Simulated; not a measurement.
# LiBr (001) on SrNbO3(001): work function and capacitance, part 2 of 5

Aim: how a film of LiBr (001) changes the work function of SrNbO3(001), and how thick it looks to a field.

Plane-wave DFT, PBE-D3(BJ), built-in PAW.

So far, work function, upper face (eV): step 2 (the bare metal) 2.00.

### 3. Film on the metal, relaxed, 17 atoms, units 1

System of this step: 1 unit of LiBr (001) on SrNbO3(001). The cell holds 17 atoms: 3 Sr, 9 O, 3 Nb, 1 Li and 1 Br. Its edges and angles: a = 3.889 Å, b = 3.889 Å, c = 31.386 Å, α = 90.0°, β = 90.0°, γ = 90.0°. Regions: metal, 15 atoms (3 Sr, 9 O and 3 Nb); film, 2 atoms (1 Li and 1 Br). Vacuum lies along c.

The structure is relaxed first, because levels and dipoles at a surface follow the positions of the outer atoms.

The input, input.yaml:

```yaml
crystal:
  lattice:
    - [3.8890873, 0.0, 0.0]
    - [0.0, 3.8890873, 0.0]
    - [0.0, 0.0, 31.3857398802]
  atoms:
    - { symbol: Sr, position: [0.0, 0.0, 0.2867544316] }
    - { symbol: O, position: [0.5, 0.5, 0.2867544316] }
    - { symbol: Nb, position: [0.5, 0.5, 0.3525151237] }
    - { symbol: O, position: [0.0, 0.5, 0.3525151237] }
    - { symbol: O, position: [0.5, 0.0, 0.3525151237] }
    - { symbol: Sr, position: [0.0, 0.0, 0.4182758158] }
    - { symbol: O, position: [0.5, 0.5, 0.4182758158] }
    - { symbol: Nb, position: [0.5, 0.5, 0.4840365079] }
    - { symbol: O, position: [0.0, 0.5, 0.4840365079] }
    - { symbol: O, position: [0.5, 0.0, 0.4840365079] }
    - { symbol: Sr, position: [0.0, 0.0, 0.5497971999] }
    - { symbol: O, position: [0.5, 0.5, 0.5497971999] }
    - { symbol: Nb, position: [0.5, 0.5, 0.615557892] }
    - { symbol: O, position: [0.0, 0.5, 0.615557892] }
    - { symbol: O, position: [0.5, 0.0, 0.615557892] }
    - { symbol: Li, position: [0.5, 0.5, 0.7132455684] }
    - { symbol: Br, position: [0.0, 0.0, 0.7132455684] }
kpoints:
  mp_grid: { grid: [10, 10, 1] }
hamiltonian:
  xc: pbe
  dispersion: d3bj
scf:
  occupations: { method: fermi_dirac, width: 0.1 }
  convergence: { dr2_threshold: 1.0e-09 }
efield:
  axis: 3
  dipole_correction: true
  ramp_position: 0.97
  ramp_width: 0.06
relax:
  f_tol: 0.01
  max_steps: 90
  constraints: [{ sites: [0, 1, 2, 3, 4, 5, 6] }]
output:
  write_potential: true
  write_density: true
  volumetric_format: npy
```

Run with:

```
dft run input.yaml --threads 4 --pin off --max-ram 12288MiB --backend cpu --events-out ev --progress --plain --runs-dir out
```

Numbers of over 12 decimals in the logs are rounded to 6 here.

The log of the run:

```text
[...]
Crystal: 17 atoms, lattice volume = 474.709 Å³
Basis set: ecut = 420 eV, 9377 PW (Γ), exchange–correlation on 54×54×432 points (8 copies of the dense FFT grid, shifted against one another)
Bands: 84, of which v1, the nominal top of the filled ones, is band 67 counted from 1 (66 counted from 0)
Symmetry: 8 space group operations
[...]
k-points: 21 of 100
[...]
SCF iter   1: F=—  HF=-32407.875358 eV  |F-HF|=—  |Δ(HF+E_count)|=         —  Δρ=4.13e-3  dr2=1.22e0  ethr=1.77e-3  p=-0.140 e·Å  D=-5.34e-2 V/Å  ΔV_dip=1.68 eV  dr2_dipole=5.88e-1  V_vac-E_F(+/−)=3.76/2.08 eV  ⟨swp⟩=13.5  Hψ=11084  notcnv=0  defer=3
[...]
SCF iter  14: F=-32407.823542 eV  HF=-32407.823542 eV  |F-HF|=1.56e-10  |Δ(HF+E_count)|=  5.31e-10  Δρ=2.34e-7  dr2=4.74e-10  ethr=1.00e-12  p=-0.058 e·Å  D=-2.21e-2 V/Å  ΔV_dip=0.69 eV  dr2_dipole=2.53e-11  V_vac-E_F(+/−)=2.97/2.28 eV  ⟨swp⟩=7.8  Hψ=12157  notcnv=0
[...]
SCF 1 converged in 14 iterations: F = -32407.823542 eV  dr2 = 4.74e-10
[...]
relax step   1: F+E_penalty+E_count = -32407.82354180 eV  Δ(F+E_penalty+E_count) = +0.000e0 eV  max|allowed force component| = 1.859e0 eV/Å  Δτ_max = 0.0000 Å  (14 SCF iters, accepted)
[...]
SCF iter  12: F=-32407.997040 eV  HF=-32407.997040 eV  |F-HF|=2.91e-10  |Δ(HF+E_count)|=   2.47e-9  Δρ=1.39e-7  dr2=1.36e-10  ethr=1.00e-12  p=-0.004 e·Å  D=-1.41e-3 V/Å  ΔV_dip=0.04 eV  dr2_dipole=2.33e-11  V_vac-E_F(+/−)=2.32/2.28 eV  ⟨swp⟩=9.4  Hψ=11520  notcnv=0
[...]
SCF 2 converged in 12 iterations: F = -32407.997040 eV  dr2 = 1.36e-10
relax step   2: F+E_penalty+E_count = -32407.99704021 eV  Δ(F+E_penalty+E_count) = -1.735e-1 eV  max|allowed force component| = 4.792e-1 eV/Å  Δτ_max = 0.1949 Å  (12 SCF iters, accepted)
[...]
SCF iter  11: F=-32408.040944 eV  HF=-32408.040944 eV  |F-HF|=9.02e-10  |Δ(HF+E_count)|=   1.76e-9  Δρ=1.64e-7  dr2=3.06e-10  ethr=1.00e-12  p=-0.003 e·Å  D=-1.01e-3 V/Å  ΔV_dip=0.03 eV  dr2_dipole=1.35e-13  V_vac-E_F(+/−)=2.31/2.28 eV  ⟨swp⟩=9.2  Hψ=11412  notcnv=0
[...]
SCF 3 converged in 11 iterations: F = -32408.040944 eV  dr2 = 3.06e-10
relax step   3: F+E_penalty+E_count = -32408.04094379 eV  Δ(F+E_penalty+E_count) = -4.390e-2 eV  max|allowed force component| = 2.884e-1 eV/Å  Δτ_max = 0.1947 Å  (11 SCF iters, accepted)
[...]
relax step   4: F+E_penalty+E_count = -32408.05130097 eV  Δ(F+E_penalty+E_count) = -1.036e-2 eV  max|allowed force component| = 2.744e-1 eV/Å  Δτ_max = 0.2000 Å  (11 SCF iters, accepted)
[...]
relax step   5: F+E_penalty+E_count = -32408.05822130 eV  Δ(F+E_penalty+E_count) = -6.920e-3 eV  max|allowed force component| = 7.083e-2 eV/Å  Δτ_max = 0.0833 Å  (10 SCF iters, accepted)
[...]
relax step   6: F+E_penalty+E_count = -32408.06017076 eV  Δ(F+E_penalty+E_count) = -1.949e-3 eV  max|allowed force component| = 3.517e-2 eV/Å  Δτ_max = 0.0898 Å  (10 SCF iters, accepted)
[...]
relax step   7: F+E_penalty+E_count = -32408.06027741 eV  Δ(F+E_penalty+E_count) = -1.066e-4 eV  max|allowed force component| = 1.253e-2 eV/Å  Δτ_max = 0.0151 Å  (8 SCF iters, accepted)
SCF iter   1: F=—  HF=-32408.058706 eV  |F-HF|=—  |Δ(HF+E_count)|=         —  Δρ=1.86e-4  dr2=4.54e-4  ethr=3.15e-6  p=0.003 e·Å  D=1.01e-3 V/Å  ΔV_dip=-0.03 eV  dr2_dipole=5.59e-5  V_vac-E_F(+/−)=2.25/2.28 eV  ⟨swp⟩=2.7  Hψ=3271  notcnv=0  defer=23
[...]
SCF iter   8: F=-32408.060355 eV  HF=-32408.060355 eV  |F-HF|=5.46e-11  |Δ(HF+E_count)|=   5.79e-9  Δρ=2.10e-7  dr2=6.11e-10  ethr=1.00e-12  p=0.003 e·Å  D=1.16e-3 V/Å  ΔV_dip=-0.04 eV  dr2_dipole=2.65e-11  V_vac-E_F(+/−)=2.24/2.28 eV  ⟨swp⟩=9.1  Hψ=11011  notcnv=0
[...]
SCF 8 converged in 8 iterations: F = -32408.060355 eV  dr2 = 6.11e-10
relax step   8: F+E_penalty+E_count = -32408.06035477 eV  Δ(F+E_penalty+E_count) = -7.737e-5 eV  max|allowed force component| = 3.737e-3 eV/Å  Δτ_max = 0.0133 Å  (8 SCF iters, accepted)
NSCF: frozen V_eff on 21 k-points
[...]
SCF converged after 8 iterations
Free energy (F): -32408.060355 eV
[...]
Internal energy: -32407.876958 eV  (E = F + TS)
E sigma→0 (E₀):  -32407.968656 eV
Entropy (-TS):   -0.183397 eV (-10.788 meV/atom)
Fermi energy:    5.100411 eV
Dipole field:    D = 0.001163 V/Å  (p = 0.003051 e·Å, saw-weighted, corrected)
Work function:   Φ+ = 2.2448 eV   Φ− = 2.2811 eV
[...]
--- Forces (eV/Å), atoms counted from 1 ---
  atom   1  Sr    -0.00000000     0.00000000     0.39433888
  atom   2  O      0.00000000     0.00000000    -0.12115000
  atom   3  Nb    -0.00000000     0.00000000    -0.65448646
  atom   4  O      0.00000000     0.00000000     0.13554751
  atom   5  O      0.00000000     0.00000000     0.13554751
  atom   6  Sr     0.00000000     0.00000000     0.11520727
  atom   7  O     -0.00000000     0.00000000    -0.00818444
  atom   8  Nb    -0.00000000     0.00000000    -0.00064823
  atom   9  O      0.00000000     0.00000000    -0.00001289
  atom  10  O      0.00000000     0.00000000    -0.00001289
  atom  11  Sr    -0.00000000     0.00000000     0.00067630
  atom  12  O      0.00000000     0.00000000    -0.00018895
  atom  13  Nb    -0.00000000     0.00000000     0.00373722
  atom  14  O      0.00000000     0.00000000    -0.00114896
  atom  15  O      0.00000000     0.00000000    -0.00114896
  atom  16  Li     0.00000000     0.00000000    -0.00060675
  atom  17  Br    -0.00000000     0.00000000     0.00254989
  max |Σ_I F_I| component: 1.61e-5 eV/Å
--- Band table (eV; the first three rows and the last of 21) ---
  k-point 0: bands = [... 63 lower, 1.2744, 1.2744, 3.9334, 4.0706, 4.0706, 4.0913, 4.3804, 4.8895, ... 13 higher]
  k-point 1: bands = [... 63 lower, 1.1615, 1.1697, 4.0867, 4.2500, 4.3219, 4.3939, 4.6909, 4.9599, ... 13 higher]
  k-point 2: bands = [... 63 lower, 1.0110, 1.1919, 4.1546, 4.9703, 4.9948, 4.9987, 5.1556, 5.2411, ... 13 higher]
  k-point 20: bands = [... 63 lower, 1.3934, 1.9823, 5.9620, 7.0042, 7.0042, 7.1516, 7.1516, 7.3937, ... 13 higher]
--- Relaxed structure (8 steps of the walk, 8 accepted, 0 SCFs on fresh bases) ---
  F+E_penalty+E_count = -32408.06035477 eV   max|allowed force component| = 3.737e-3 eV/Å
  atoms:
    - { symbol: Sr, position: [0.0, 0.0, 0.2867544316] }
    - { symbol: O, position: [0.5, 0.5, 0.2867544316] }
    - { symbol: Nb, position: [0.5, 0.5, 0.3525151237] }
    - { symbol: O, position: [0.0, 0.5, 0.3525151237] }
    - { symbol: O, position: [0.5, 0.0, 0.3525151237] }
    - { symbol: Sr, position: [0.0, 0.0, 0.418276] }
    - { symbol: O, position: [0.5, 0.5, 0.418276] }
    - { symbol: Nb, position: [0.5, 0.5, 0.483733] }
    - { symbol: O, position: [0, 0.5, 0.483790] }
    - { symbol: O, position: [0.5, 0.0, 0.483790] }
    - { symbol: Sr, position: [0, 0.0, 0.552223] }
    - { symbol: O, position: [0.5, 0.5, 0.549410] }
    - { symbol: Nb, position: [0.5, 0.5, 0.612313] }
    - { symbol: O, position: [0, 0.5, 0.614173] }
    - { symbol: O, position: [0.5, 0.0, 0.614173] }
    - { symbol: Li, position: [0.5, 0.5, 0.734588] }
    - { symbol: Br, position: [0, 0.0, 0.731478] }
```

Run time: 3.6 min. Hardware: 4 threads of Arm Neoverse V1, shared host; peak memory 1.4 GiB.

Step by step:

```
step  energy less that of the first step (eV)  largest force component (eV/Å)
   1                                   0.0000                          1.8593
   2                                  -0.1735                          0.4792
   3                                  -0.2174                          0.2884
   4                                  -0.2278                          0.2744
   5                                  -0.2347                          0.0708
   6                                  -0.2366                          0.0352
   7                                  -0.2367                          0.0125
   8                                  -0.2368                          0.0037
```

Forces are held to the 8 operations that the run works with; a distortion that breaks them can't arise in this run.

The atoms that moved most (Å):

```
atom     dx     dy      dz  length
Li16  0.000  0.000   0.670   0.670
Br17  0.000  0.000   0.572   0.572
Nb13  0.000  0.000  -0.102   0.102
Sr11  0.000  0.000   0.076   0.076
 O15  0.000  0.000  -0.043   0.043
 O14  0.000  0.000  -0.043   0.043
 O12  0.000  0.000  -0.012   0.012
 Nb8  0.000  0.000  -0.010   0.010
```

This step gave:

* energy at zero smearing: -32407.9687 eV
* work function, upper face: 2.245 eV
* work function, lower face: 2.281 eV
* dipole along the normal: 0.003051 e·Å
* step between the vacuum levels: -0.03628 eV

Running mean over 4.128 and then 2.75 Å of the planar mean; the ramp of the sawtooth is left out. Table of electron's electrostatic potential energy less the Fermi level by z:

```
z (Å)  electron's electrostatic potential energy less the Fermi level (eV)
  3.5                                                                 2.22
  4.0                                                                 2.18
  4.5                                                                 2.09
  5.0                                                                 1.93
  5.5                                                                 1.54
  6.0                                                                0.729
  6.5                                                               -0.357
  7.0                                                                -1.55
  7.5                                                                -2.92
  8.0                                                                -4.56
  8.5                                                                -6.16
  9.0                                                                -7.46
  9.5                                                                -8.59
 10.0                                                                -9.59
 10.5                                                                -10.3
 11.0                                                                -10.5
 11.5                                                                -10.6
 12.0                                                                -10.6
 12.5                                                                -10.6
 13.0                                                                -10.6
 13.5                                                                -10.6
 14.0                                                                -10.5
 14.5                                                                -10.5
 15.0                                                                -10.5
 15.5                                                                -10.5
 16.0                                                                -10.6
 16.5                                                                -10.6
 17.0                                                                -10.6
 17.5                                                                -10.5
 18.0                                                                -10.1
 18.5                                                                -9.17
 19.0                                                                -8.05
 19.5                                                                -7.01
 20.0                                                                -6.02
 20.5                                                                -5.00
 21.0                                                                -4.20
 21.5                                                                -3.73
 22.0                                                                -3.35
 22.5                                                                -2.92
 23.0                                                                -2.56
 23.5                                                                -2.28
 24.0                                                                -1.79
 24.5                                                                -1.05
 25.0                                                               -0.226
 25.5                                                                0.610
 26.0                                                                 1.38
 26.5                                                                 1.92
 27.0                                                                 2.16
 27.5                                                                 2.22
 28.0                                                                 2.24
```

The relaxation took 8 steps and lowered the energy by 0.24 eV; the largest force on the free atoms ends at 0.0037 eV/Å.

The work function is now 2.24 eV, +0.25 eV from the bare metal.

### 4. Single point, 17 atoms, units 1, field 0.1 V/Å

A sawtooth potential applies the field, turning back in the middle of the vacuum. With the dipole correction the typed value is the field outside the slab. The induced dipole is small, so the SCF threshold is tight.

The input, input.yaml:

```yaml
crystal:
  lattice:
    - [3.8890873, 0.0, 0.0]
    - [0.0, 3.8890873, 0.0]
    - [0.0, 0.0, 31.3857398802]
  atoms:
    - { symbol: Sr, position: [0.0, 0.0, 0.2867544316] }
    - { symbol: O, position: [0.5, 0.5, 0.2867544316] }
    - { symbol: Nb, position: [0.5, 0.5, 0.3525151237] }
    - { symbol: O, position: [0.0, 0.5, 0.3525151237] }
    - { symbol: O, position: [0.5, 0.0, 0.3525151237] }
    - { symbol: Sr, position: [0.0, 0.0, 0.4182758158] }
    - { symbol: O, position: [0.5, 0.5, 0.4182758158] }
    - { symbol: Nb, position: [0.5, 0.5, 0.4837329811] }
    - { symbol: O, position: [0.0, 0.5, 0.4837898207] }
    - { symbol: O, position: [0.5, 0.0, 0.4837898207] }
    - { symbol: Sr, position: [0.0, 0.0, 0.5522233059] }
    - { symbol: O, position: [0.5, 0.5, 0.5494101203] }
    - { symbol: Nb, position: [0.5, 0.5, 0.6123132595] }
    - { symbol: O, position: [0.0, 0.5, 0.6141729053] }
    - { symbol: O, position: [0.5, 0.0, 0.6141729053] }
    - { symbol: Li, position: [0.5, 0.5, 0.7345882207] }
    - { symbol: Br, position: [0.0, 0.0, 0.7314779644] }
kpoints:
  mp_grid: { grid: [10, 10, 1] }
hamiltonian:
  xc: pbe
  dispersion: d3bj
scf:
  occupations: { method: fermi_dirac, width: 0.1 }
  convergence: { dr2_threshold: 1.0e-10 }
efield:
  axis: 3
  dipole_correction: true
  ramp_position: 0.97
  ramp_width: 0.06
  amplitude: 0.1
output:
  write_potential: true
  write_density: true
  volumetric_format: npy
```

The log of the run:

```text
[...]
Crystal: 17 atoms, lattice volume = 474.709 Å³
Basis set: ecut = 420 eV, 9377 PW (Γ)
Bands: 84, of which v1, the nominal top of the filled ones, is band 67 counted from 1 (66 counted from 0)
Symmetry: 8 space group operations
[...]
k-points: 21 of 100
[...]
SCF iter   1: F=—  HF=-32430.464881 eV  |F-HF|=—  |Δ(HF+E_count)|=         —  Δρ=1.21e-1  dr2=8.67e1  ethr=3.10e-3  p=0.144 e·Å  D=5.50e-2 V/Å  ΔV_dip=-1.73 eV  dr2_dipole=1.74e0  V_vac-E_F(+/−)=5.72/4.56 eV  ⟨swp⟩=13.7  Hψ=10817  notcnv=0
[...]
SCF iter  23: F=-32408.066944 eV  HF=-32408.066944 eV  |F-HF|=3.27e-11  |Δ(HF+E_count)|=  2.91e-11  Δρ=7.43e-8  dr2=4.68e-11  ethr=1.00e-12  p=0.162 e·Å  D=6.18e-2 V/Å  ΔV_dip=-1.94 eV  dr2_dipole=4.17e-12  V_vac-E_F(+/−)=2.84/1.90 eV  ⟨swp⟩=21.6  Hψ=9024  notcnv=0
[...]
SCF 1 converged in 23 iterations: F = -32408.066944 eV  dr2 = 4.68e-11
[...]
SCF converged after 23 iterations
Free energy (F): -32408.066944 eV
[...]
Internal energy: -32407.884653 eV  (E = F + TS)
E sigma→0 (E₀):  -32407.975798 eV
Entropy (-TS):   -0.182292 eV (-10.723 meV/atom)
Fermi energy:    5.037282 eV
Dipole field:    D = 0.061821 V/Å  (p = 0.162183 e·Å, saw-weighted, corrected)
Work function:   not extracted (applied field tilts the vacuum); planar V_es + V_field profile in the machine report
[...]
--- Band table (eV; the first three rows and the last of 21) ---
  k-point 0: bands = [... 63 lower, 1.2115, 1.2115, 3.8706, 4.0075, 4.0075, 4.0281, 4.3164, 4.8076, ... 13 higher]
  k-point 1: bands = [... 63 lower, 1.1067, 1.1082, 4.0235, 4.1872, 4.2590, 4.3307, 4.6270, 4.8827, ... 13 higher]
  k-point 2: bands = [... 63 lower, 0.9512, 1.1386, 4.0913, 4.9080, 4.9321, 4.9361, 5.0926, 5.1638, ... 13 higher]
  k-point 20: bands = [... 63 lower, 1.3401, 1.9197, 5.9226, 6.9428, 6.9428, 7.0940, 7.0940, 7.3342, ... 13 higher]
```

Run time: 84 s. Hardware: 4 threads; peak memory 1.6 GiB; 5.4 min of CPU time.

This step gave:

```
energy at zero smearing : -32407.9758 eV
dipole along the normal : 0.1622 e·Å
```

The dipole is 0.162 e·Å.

### 5. Single point, 17 atoms, units 1, field -0.1 V/Å

Changes to input.yaml since step 4:

```diff
@@ -36,3 +36,3 @@
   ramp_width: 0.06
-  amplitude: 0.1
+  amplitude: -0.1
 output:
```

The log of the run:

```text
[...]
Crystal: 17 atoms, lattice volume = 474.709 Å³
Basis set: ecut = 420 eV, 9377 PW (Γ)
Bands: 84, of which v1, the nominal top of the filled ones, is band 67 counted from 1 (66 counted from 0)
Symmetry: 8 space group operations
[...]
k-points: 21 of 100
[...]
SCF iter   1: F=—  HF=-32430.498766 eV  |F-HF|=—  |Δ(HF+E_count)|=         —  Δρ=1.21e-1  dr2=8.70e1  ethr=3.10e-3  p=-0.144 e·Å  D=-5.50e-2 V/Å  ΔV_dip=1.73 eV  dr2_dipole=2.05e0  V_vac-E_F(+/−)=4.59/5.76 eV  ⟨swp⟩=14.1  Hψ=10791  notcnv=0
[...]
SCF iter  22: F=-32408.066304 eV  HF=-32408.066304 eV  |F-HF|=5.46e-11  |Δ(HF+E_count)|=  2.55e-11  Δρ=5.35e-8  dr2=2.80e-11  ethr=1.00e-12  p=-0.156 e·Å  D=-5.96e-2 V/Å  ΔV_dip=1.87 eV  dr2_dipole=2.94e-12  V_vac-E_F(+/−)=1.61/2.64 eV  ⟨swp⟩=22.0  Hψ=8396  notcnv=0
SCF 1 converged in 22 iterations: F = -32408.066304 eV  dr2 = 2.80e-11
[...]
SCF converged after 22 iterations
Free energy (F): -32408.066304 eV
[...]
Internal energy: -32407.881998 eV  (E = F + TS)
E sigma→0 (E₀):  -32407.974151 eV
Entropy (-TS):   -0.184306 eV (-10.842 meV/atom)
Fermi energy:    5.152607 eV
Dipole field:    D = -0.059644 V/Å  (p = -0.156470 e·Å, saw-weighted, corrected)
Work function:   not extracted (applied field tilts the vacuum); planar V_es + V_field profile in the machine report
[...]
--- Band table (eV; the first three rows and the last of 21) ---
  k-point 0: bands = [... 63 lower, 1.3271, 1.3271, 3.9852, 4.1227, 4.1227, 4.1437, 4.4337, 4.9613, ... 13 higher]
  k-point 1: bands = [... 63 lower, 1.2017, 1.2224, 4.1389, 4.3016, 4.3739, 4.4463, 4.7442, 5.0258, ... 13 higher]
  k-point 2: bands = [... 63 lower, 1.0612, 1.2319, 4.2069, 5.0218, 5.0464, 5.0503, 5.2078, 5.3082, ... 13 higher]
  k-point 20: bands = [... 63 lower, 1.4336, 2.0347, 5.9968, 7.0540, 7.0540, 7.1975, 7.1975, 7.4420, ... 13 higher]
```

Elapsed: 83 s, on 4 threads; peak memory 1.6 GiB; 5.4 min of CPU time.

This step gave:

```yaml
energy_at_zero_smearing: -32407.9742 eV
dipole_along_the_normal: -0.1565 e·Å
```

The dipole is -0.156 e·Å.

[end of part 2 of 5]

[Logs are printed without paths, hosts, clocks, repeated set-up lines and the standing remarks that a program may print on its own settings, such as how far it seeks lower states.]

[Hosts, paths, dates, database ids (printed as entryN), source tags and the programs' standing remarks are cut or masked in the printed files.]

[Maps of the electrostatic potential energy from the program leave out the sawtooth potential of an applied field or a dipole correction, so their vacuum need not be flat; planar profiles and work functions include it.]
